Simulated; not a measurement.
# Quasiparticle gap of TeWS (2H monolayer), part 2 of 2

Aim: the quasiparticle gap of TeWS (2H monolayer), starting from PBE.

PBE, then G0W0 on it, plane waves, PAW. Known limits of the many-body steps: finite bands, screening cutoff and k mesh; no spin-orbit coupling in G0W0; screening cutoff under 40 eV in some runs.

So far. Step 3 (Bands along the symmetry lines): Over mesh and path the gap is 1.347 eV, from k = Γ to k = (0.200, 0.200, 0.000). The least direct gap found is 1.673 eV, at k = (0.333, 0.333, 0.000). On the 6×6×1 mesh alone the same run gives 1.370 eV, so that mesh misses an edge of PBE: 1.370 − 1.347 = +0.023 eV.

### 4. The quasiparticle correction

G0W0 replaces the xc potential by a self-energy built once from the orbitals of the start. Levels are corrected in the window of bands that the input names, at points of the mesh.

This step: G0W0 on PBE, plane waves, PAW; PAW set soft_1.

The input, input.yaml:

```yaml
crystal:
  lattice:
    - [3.3292565399, 0.0, 0.0]
    - [-1.6646282699, 2.8832207392, 0.0]
    - [0.0, 0.0, 30.0]
  atoms:
    - { symbol: W, position: [0.3333333333, 0.6666666667, 0.5071854417] }
    - { symbol: S, position: [0.6666666667, 0.3333333333, 0.5567934964] }
    - { symbol: Te, position: [0.6666666667, 0.3333333333, 0.4432065036] }
  periodic: [true, true, false]
kpoints:
  mp_grid: { grid: [6, 6, 1] }
hamiltonian:
  xc: pbe
  pseudopotentials: { kind: paw, paw: { folder: soft_1 } }
scf:
  occupations: { method: fixed }
  convergence: { dr2_threshold: 1.0e-10 }
gw:
  n_empty_bands: 342
  ecut_chi: 65.0
  qp_bands: [v2, c2]
  qp_kpoints: band_edges
  screening: { model: contour_deformation }
```

Started as:

```console
$ dft run input.yaml --threads 4 --pin off --max-ram 17510MiB --backend cpu --events-out ev --progress --plain --runs-dir out
```

Numbers of over 12 decimals in the logs are rounded to 6 here.

Log:

```text
[...]
Crystal: 3 atoms, lattice volume = 287.969 Å³
Basis set: ecut = 420 eV, 5705 PW (Γ)
Bands: 22, of which v1, the nominal top of the filled ones, is band 18 counted from 1 (17 counted from 0)
Symmetry: 6 space group operations
[...]
k-points: 7 of 36 (time reversal used)
[...]
SCF iter   1: F=—  HF=-18269.649762 eV  |F-HF|=—  |Δ(HF+E_count)|=         —  Δρ=1.73e-2  dr2=3.63e0  ethr=3.10e-3  ⟨swp⟩=7.3  Hψ=923  notcnv=0  defer=14
[...]
SCF iter  14: F=-18269.138907 eV  HF=-18269.138907 eV  |F-HF|=3.64e-11  |Δ(HF+E_count)|=  3.64e-12  Δρ=3.06e-8  dr2=4.50e-12  ethr=1.00e-12  ⟨swp⟩=11.6  Hψ=912  notcnv=0
SCF 1 converged in 14 iterations: F = -18269.138907 eV  dr2 = 4.50e-12
[...]
G₀W₀ screening: q 1/7
[... further progress lines ...]
SCF converged after 14 iterations
Free energy (F): -18269.138907 eV
[...]
Internal energy: -18269.138907 eV  (E = F + TS)
E sigma→0 (E₀):  -18269.138907 eV
Fermi energy:    -5.040482 eV
[...]
--- Band table (eV; the first three rows and the last of 7) ---
  k-point 0: bands = [... 14 lower, -7.8087, -5.8756, -5.8756, -5.0405, -2.2732 (-2.2732°), -2.2732 (-2.2732°), -1.4334, -1.2295]
  k-point 1: bands = [... 14 lower, -7.7309, -6.6025, -6.1314, -5.3092, -2.9608, -2.3173, -2.2892, -1.3415]
  k-point 2: bands = [... 14 lower, -8.0009, -7.2185, -6.0938, -5.9093, -3.4127, -2.7988, -1.6508, -0.8979]
  k-point 6: bands = [... 14 lower, -8.6824, -8.5127, -7.2453, -5.2909, -3.6182, -2.5827, -1.6384, -0.3215]
  ° read free of the cell's end (the report's vacuum.weakly_bound_levels)
--- G₀W₀: contour deformation, 7 samples at zero and on the imaginary axis and 2 off it, 36 q-points, 342 empty bands' worth ---
  eigenvalues of the whole cell's RPA ε∞ on this k-mesh (on a slab, of 1 + 4πα/V) = 1.1844, 4.4841, 4.4841; static W/v taken at q = 0 is 0.432544
  gw.qp_kpoints: band_edges: 7 of 7 stored k-points solved, in 1 pass; an edge of the gap read off the rows below is read off those points alone
    ik  band        ε_KS         Σx   Σc(E_QP)       V_xc       Z   E_QP_lin       E_QP  E_QP is
     0    17     -5.8756   -19.7019     1.0630   -18.5785  0.7247    -5.9360    -5.9359  root
     0    18     -5.0405   -17.6690     0.8818   -16.6345  0.7239    -5.1938    -5.1932  root
     0    19     -2.2732   -13.7759    -3.8014   -18.2057  0.7160    -1.6300    -1.6448  root
     0    20     -2.2732   -13.7759    -3.8014   -18.2057  0.7160    -1.6300    -1.6448  root
     1    17     -6.1314   -19.2943     1.1939   -17.9965  0.7223    -6.2356    -6.2353  root
     1    18     -5.3092   -18.3375     1.1269   -17.0755  0.7200    -5.4448    -5.4443  root
     1    19     -2.9608   -12.4868    -3.4553   -16.4514  0.7367    -2.4424    -2.4515  root
     1    20     -2.3173   -13.2435    -3.9307   -17.7705  0.7243    -1.7076    -1.7211  root
     2    17     -6.0938   -18.1254     1.4773   -16.4745  0.7095    -6.2685    -6.2673  root
     2    18     -5.9093   -18.3847     1.2971   -16.9034  0.7327    -6.0945    -6.0935  root
     2    19     -3.4127   -13.1059    -3.5639   -17.1849  0.7314    -2.8893    -2.8977  root
     2    20     -2.7988   -14.9052    -3.7875   -19.2781  0.7167    -2.2002    -2.2134  root
     3    17     -5.9717   -17.6193     1.4599   -15.9285  0.7184    -6.2044    -6.2026  root
     3    18     -5.6878   -17.5728     1.3586   -15.9796  0.7409    -5.9239    -5.9224  root
     3    19     -2.8942   -12.5342    -3.8701   -16.8890  0.7242    -2.4000    -2.4095  root
     3    20     -2.7430   -16.3108    -4.1848   -21.1355  0.7058    -2.0860    -2.1030  root
     4    17     -6.7269   -17.6897     1.6388   -15.7704  0.7226    -7.0095    -7.0074  root
     4    18     -5.5021   -18.6900     1.2053   -17.3504  0.7222    -5.6370    -5.6365  root
     4    19     -3.6703   -13.1612    -3.2663   -16.9354  0.7366    -3.1552    -3.1625  root
     4    20     -2.7825   -14.0476    -3.9031   -18.5180  0.7193    -2.2026    -2.2152  root
     5    17     -7.0657   -18.1539     2.2090   -15.6282  0.7130    -7.3858    -7.3825  root
     5    18     -5.5197   -17.9435     0.9291   -16.8698  0.7252    -5.6648    -5.6643  root
     5    19     -3.3048   -13.7609    -3.5343   -17.8116  0.7266    -2.7797    -2.7885  root
     5    20     -2.5442   -15.6566    -4.2733   -20.5451  0.7028    -1.9104    -1.9291  root
     6    17     -7.2453   -18.8158     2.3294   -16.2028  0.7093    -7.5296    -7.5289  root
     6    18     -5.2909   -17.8059     0.5060   -17.1908  0.7274    -5.4002    -5.3999  root
     6    19     -3.6182   -15.2560    -3.5562   -19.3909  0.7210    -3.0293    -3.0394  root
     6    20     -2.5827   -13.0440    -3.7748   -17.3695  0.7269    -2.0205    -2.0319  root
```

Elapsed: 2.3 min, on 4 threads of Arm Neoverse V2, shared host; peak memory 2.9 GiB; 8.7 min of CPU time.

This step gave:

| Property | Result |
| --- | --- |
| bands summed | 360 |
| plane waves in the screening matrix | 339 |
| q-points in the mesh | 36 |
| G0W0 gap over the corrected points | 2.031 eV |
| k of the valence top | 0, 0, 0 |
| k of the conduction bottom | 0.1667, 0.1667, 0 |
| starting gap on the mesh | 1.370 eV |
| Z at the valence top | 0.7239 |
| Z at the conduction bottom | 0.7366 |
| least direct G0W0 gap over the corrected points | 2.360 eV |

Over all 7 irreducible mesh points the G0W0 gap is 2.031 eV, from k = Γ to k = (0.167, 0.167, 0.000). The PBE gap of this run on the mesh is 1.370 eV. The two states that bound the G0W0 gap lie that far apart at the start, so the correction of the gap is 2.031 − 1.370 = +0.661 eV.

Labels follow the order of the start: v1 is the top filled band, c1 the lowest empty one; levels that stay degenerate share a row, the window can cut a multiplet, doubted levels are not marked in this list, bands outside the window were not corrected, and the list may be a part of the corrected levels. Levels before and after the correction, in eV, zero at the valence-band top of each column:

```
           conduction bottom  valence top
Kohn-Sham               1.37         0.00
     G0W0               2.03         0.00
```

```
                        level  occupation  energy (eV)
Kohn-Sham                Γ v2           2       -0.835
Kohn-Sham                Γ v1           2        0.000
Kohn-Sham             Γ c1-c2           0        2.767
Kohn-Sham  (0.167 0.167 0) v2           2       -1.686
Kohn-Sham  (0.167 0.167 0) v1           2       -0.462
Kohn-Sham  (0.167 0.167 0) c1           0        1.370
Kohn-Sham  (0.167 0.167 0) c2           0        2.258
     G0W0                Γ v2           2       -0.743
     G0W0                Γ v1           2        0.000
     G0W0             Γ c1-c2           0        3.548
     G0W0  (0.167 0.167 0) v2           2       -1.814
     G0W0  (0.167 0.167 0) v1           2       -0.443
     G0W0  (0.167 0.167 0) c1           0        2.031
     G0W0  (0.167 0.167 0) c2           0        2.978
```

The parts of the quasiparticle energy for the two states that bound the G0W0 gap, in eV on the run's own scale (QP = start + Σx + Σc − Vxc, with Σc at the quasiparticle energy):

```
             edge                      k  band   start       Σx      Σc      Vxc      Z      QP
      valence top                      Γ    18  −5.040  −17.669   0.882  −16.634  0.724  −5.193
conduction bottom  (0.167, 0.167, 0.000)    19  −3.670  −13.161  −3.266  −16.935  0.737  −3.163
```

### 5. Spin-orbit coupling

This run has two-component orbitals with spin-orbit coupling.

This step: DFT, PBE with spin-orbit coupling, plane waves, PAW; PAW set soft_1.

The input, input.yaml:

```yaml
crystal:
  lattice:
    - [3.3292565399, 0.0, 0.0]
    - [-1.6646282699, 2.8832207392, 0.0]
    - [0.0, 0.0, 30.0]
  atoms:
    - { symbol: W, position: [0.3333333333, 0.6666666667, 0.5071854417] }
    - { symbol: S, position: [0.6666666667, 0.3333333333, 0.5567934964] }
    - { symbol: Te, position: [0.6666666667, 0.3333333333, 0.4432065036] }
  periodic: [true, true, false]
kpoints:
  mp_grid: { grid: [6, 6, 1] }
  band_path:
    path:
      - [0.0, 0.0, 0.0]
      - [0.5, 0.0, 0.0]
      - [0.3333333333, 0.3333333333, 0.0]
      - [0.2, 0.2, 0.0]
    npoints: 1
hamiltonian:
  xc: pbe
  pseudopotentials: { kind: paw_fr, paw: { folder: soft_1 } }
scf:
  occupations: { method: fixed }
  n_extra_bands: 10
magnetization:
  noncollinear: true
  spin_orbit: true
output:
  eigenvalues: true
  forces: true
  stress: true
```

Log:

```text
[...]
non-collinear run that drives no moment, with spin-orbit: no starting moment large enough to seed its density (crystal.atoms[].spin), no starting occupations that ask for one, no magnetisation constraint and no magnetic field, so the semilocal B_xc is pinned to zero
Crystal: 3 atoms, lattice volume = 287.969 Å³
Basis set: ecut = 420 eV, 5705 PW (Γ), exchange–correlation on 48×48×432 points (8 copies of the dense FFT grid, shifted against one another)
Bands: 46, of which v1, the nominal top of the filled ones, is band 36 counted from 1 (35 counted from 0)
Symmetry: 6 space group operations + 6 with time reversal
[...]
k-points: 7 of 36 (time reversal used)
Projection manifold: j_resolved (fully-relativistic pseudo-atomic orbitals)
[...]
SCF iter   1: F=—  HF=-18296.990453 eV  |F-HF|=—  |Δ(HF+E_count)|=         —  Δρ=1.75e-2  dr2=3.55e0  dr2_m=0.00e0 (ungated)  ethr=3.10e-3  |M|=0.00e0 ∫|m|=0.00e0 μB  |m|>n=0.0e0 m-floor=0.0e0 τ_xc=0.0e0  β_m=0.30  ⟨swp⟩=7.9  Hψ=1879  notcnv=0  defer=39
[...]
spin=Noncollinear: Resta preconditioning applied to the charge; magnetization (m_x, m_y, m_z) channels mix plain (no charge-response kernel on spin).
SCF iter   2: F=—  HF=-18296.687611 eV  |F-HF|=—  |Δ(HF+E_count)|=   3.03e-1  Δρ=1.29e-2  dr2=1.88e0  dr2_m=0.00e0 (ungated)  ethr=3.10e-3  |M|=0.00e0 ∫|m|=0.00e0 μB  |m|>n=0.0e0 m-floor=0.0e0 τ_xc=0.0e0  β_m=0.27  ⟨swp⟩=5.6  Hψ=705  notcnv=0  defer=42
[...]
SCF iter  10: F=-18296.470991 eV  HF=-18296.470991 eV  |F-HF|=2.89e-8  |Δ(HF+E_count)|=   3.07e-7  Δρ=3.34e-6  dr2=5.36e-8  dr2_m=0.00e0 (ungated)  ethr=2.78e-10  |M|=0.00e0 ∫|m|=0.00e0 μB  |m|>n=0.0e0 m-floor=0.0e0 τ_xc=0.0e0  ⟨swp⟩=27.7  Hψ=3526  notcnv=0
SCF 1 converged in 10 iterations: F = -18296.470991 eV  dr2 = 5.36e-8
[...]
SCF converged after 10 iterations
Magnetization: |M| = 0.0000 μB,  M = (+0.0000, +0.0000, +0.0000) μB
Absolute magnetization: 0.0000 μB (∫|m|)
  site 0: m = (+0.0000, +0.0000, +0.0000) μB, |m| = 0.0000 μB  (R = 1.00 Å)
  site 1: m = (+0.0000, +0.0000, +0.0000) μB, |m| = 0.0000 μB  (R = 1.00 Å)
  site 2: m = (+0.0000, +0.0000, +0.0000) μB, |m| = 0.0000 μB  (R = 1.12 Å)
Free energy (F): -18296.470991 eV
[...]
Internal energy: -18296.470991 eV  (E = F + TS)
E sigma→0 (E₀):  -18296.470991 eV
Fermi energy:    -4.989793 eV
[...]
--- Forces (eV/Å), atoms counted from 1 ---
  atom   1  W     -0.00000000     0.00000000     0.03735895
  atom   2  S     -0.00000000     0.00000000     0.10937482
  atom   3  Te     0.00000000     0.00000000    -0.14673060
  max |Σ_I F_I| component: 3.17e-6 eV/Å
--- 2D stress c σ (N/m, compression-positive) ---
        1.864331       0.000000       0.000000
        0.000000       1.864331       0.000000
        0.000000       0.000000       0.000000
  P = ½ c Tr σ = 1.8643 N/m
--- Band table (eV; the first three rows and the last of 7) ---
  k-point 0: bands = [... 32 lower, -5.7610, -5.7610, -4.9898, -4.9898, -2.2922 (-2.2922°), -2.2922 (-2.2922°), -2.2431 (-2.2431°), -2.2431 (-2.2431°), ... 6 higher]
  k-point 1: bands = [... 32 lower, -6.1608, -6.0324, -5.3226, -5.2434, -3.0167, -2.9321, -2.4725, -2.3395, ... 6 higher]
  k-point 2: bands = [... 32 lower, -6.1606, -6.1012, -5.8612, -5.8065, -3.5396, -3.2490, -2.8107, -2.7821, ... 6 higher]
  k-point 6: bands = [... 32 lower, -7.2888, -7.2226, -5.4761, -5.0695, -3.6513, -3.6163, -2.5521, -2.5508, ... 6 higher]
  ° read free of the cell's end (the report's vacuum.weakly_bound_levels)
```

Elapsed: 13 s, on 4 threads; peak memory 1.3 GiB; 48 s of CPU time.

This step gave:

```
gap                             : 1.228 eV
valence top at                  : Γ
conduction bottom at            : k = (0.200, 0.200, 0.000)
least direct gap                : 1.418 eV
cell height                     : 30 Å
thickness between outer atoms   : 3.408 Å
ionisation potential (top face) : 5.708 eV
electron affinity (top face)    : 4.481 eV
```

Over mesh and listed points the gap is 1.228 eV, from k = Γ to k = (0.200, 0.200, 0.000). The least direct gap found is 1.418 eV, at k = (0.333, 0.333, 0.000). On the 6×6×1 mesh alone the same run gives 1.269 eV, so that mesh misses an edge of PBE+SOC: 1.269 − 1.228 = +0.041 eV. PBE+SOC against PBE: 1.228 − 1.347 = −0.119 eV, with the same mesh, set of files (read in its fully relativistic form for the spin-orbit run) and cutoff, and both edges at the same k points. The spin-orbit run sees mesh and listed points alone, so its gap is an upper bound: the coupling can move an edge off these points, the more so as this crystal has no centre of inversion, and the change over the zone, its sign included where it is small, is not known.

### 6. Side by side

Each gap is the least one over the points named; times are wall times on shared hosts, not benchmarks. A G0W0 time includes the run's own self-consistent start. Runs with listed points see these and the mesh alone, so an edge that moves elsewhere is missed. Rows marked * are further runs, not shown as steps, whose inputs differ from the G0W0 step on the same start in the columns given; solver thresholds can differ too.

```
    level   mesh       files, cutoff  bands summed, screening                         points  gap (eV)  valence top      conduction bottom  least direct gap (eV)     time
      PBE  6×6×1  soft_1 PAW, 420 eV                        -                  mesh and path     1.347            Γ  (0.200, 0.200, 0.000)                  1.673      4 s
  PBE+SOC  6×6×1  soft_1 PAW, 420 eV                        -         mesh and listed points     1.228            Γ  (0.200, 0.200, 0.000)                  1.418     13 s
G0W0@PBE*  6×6×1  soft_1 PAW, 420 eV               159, 36 eV  all 7 irreducible mesh points     2.038            Γ  (0.167, 0.167, 0.000)                  2.380     33 s
 G0W0@PBE  6×6×1  soft_1 PAW, 420 eV               360, 65 eV  all 7 irreducible mesh points     2.031            Γ  (0.167, 0.167, 0.000)                  2.360  2.3 min
```

### 7. Outcome

* PBE gap over mesh and path: 1.347 eV, from k = Γ to k = (0.200, 0.200, 0.000)
* G0W0@PBE gap over all 7 irreducible mesh points: 2.031 eV, from k = Γ to k = (0.167, 0.167, 0.000)
* PBE+SOC gap over mesh and listed points: 1.228 eV
* GW settings: 6×6×1 mesh, 342 empty bands, screening to 65 eV, PAW set soft_1 files
* known limits: finite bands, screening cutoff and k mesh; no spin-orbit coupling in G0W0; screening cutoff under 40 eV in some runs

In words: Over all 7 irreducible mesh points the G0W0 gap is 2.031 eV, from k = Γ to k = (0.167, 0.167, 0.000). The PBE gap of this run on the mesh is 1.370 eV. The two states that bound the G0W0 gap lie that far apart at the start, so the correction of the gap is 2.031 − 1.370 = +0.661 eV. The valence state moves by −5.193 − (−5.040) = −0.153 eV and the conduction state by −3.163 − (−3.670) = +0.507 eV, on the run's own scale; with 159 bands the edge states move by +0.126 and +0.794 eV, so the split between the edges depends on the bands and cutoff. Over mesh and path, PBE puts the conduction bottom at k = (0.200, 0.200, 0.000), where no G0W0 correction was computed. The G0W0 gap over the whole zone is therefore not known from this run; at its settings it can only be equal to or under the 2.031 eV found, and no correction is carried over from another point. For the start itself the gap is 1.347 eV over mesh and path and 1.370 eV on the mesh of the G0W0 run. From 159 bands and 36 eV to 360 bands and 65 eV the gap moves by 2.031 − 2.038 = −0.007 eV; bands and screening cutoff rise together, so their parts are not told apart. Two runs can't test a law of convergence, so the limit is not known. PBE+SOC against PBE: 1.228 − 1.347 = −0.119 eV, with the same mesh, set of files (read in its fully relativistic form for the spin-orbit run) and cutoff, and both edges at the same k points. The spin-orbit run sees mesh and listed points alone, so its gap is an upper bound: the coupling can move an edge off these points, the more so as this crystal has no centre of inversion, and the change over the zone, its sign included where it is small, is not known. What spin-orbit coupling does to the G0W0 levels was not computed, so no sum with the G0W0 gap is formed. The G0W0 runs are scalar-relativistic. No pair of G0W0 runs that differ in the mesh alone is shown (6×6×1 is a supercell whose nearest images lie 20 Å apart), so the error from the mesh is not known here. G0W0 is shown with one set of atomic data (soft_1 PAW), so the error from the files is not known here. A screening cutoff under 40 eV is crude: G0W0@PBE with 159 bands at 36 eV.

[Paths, hosts, dates, memory and timing lines, banners, echoed tables and standing remarks are left out of the program output.]

[Logs are printed without paths, hosts, clocks, repeated set-up lines and the standing remarks that a program may print on its own settings, such as how far it seeks lower states.]

[Runs of the session that timed out or met a known fault of the program may be left out.]

[Cells called generated may have been cut or substituted from an entry of the Crystallography Open Database or the Materials Project.]

[Hosts, paths, dates, database ids (printed as entryN), source tags and the programs' standing remarks are cut or masked in the printed files.]
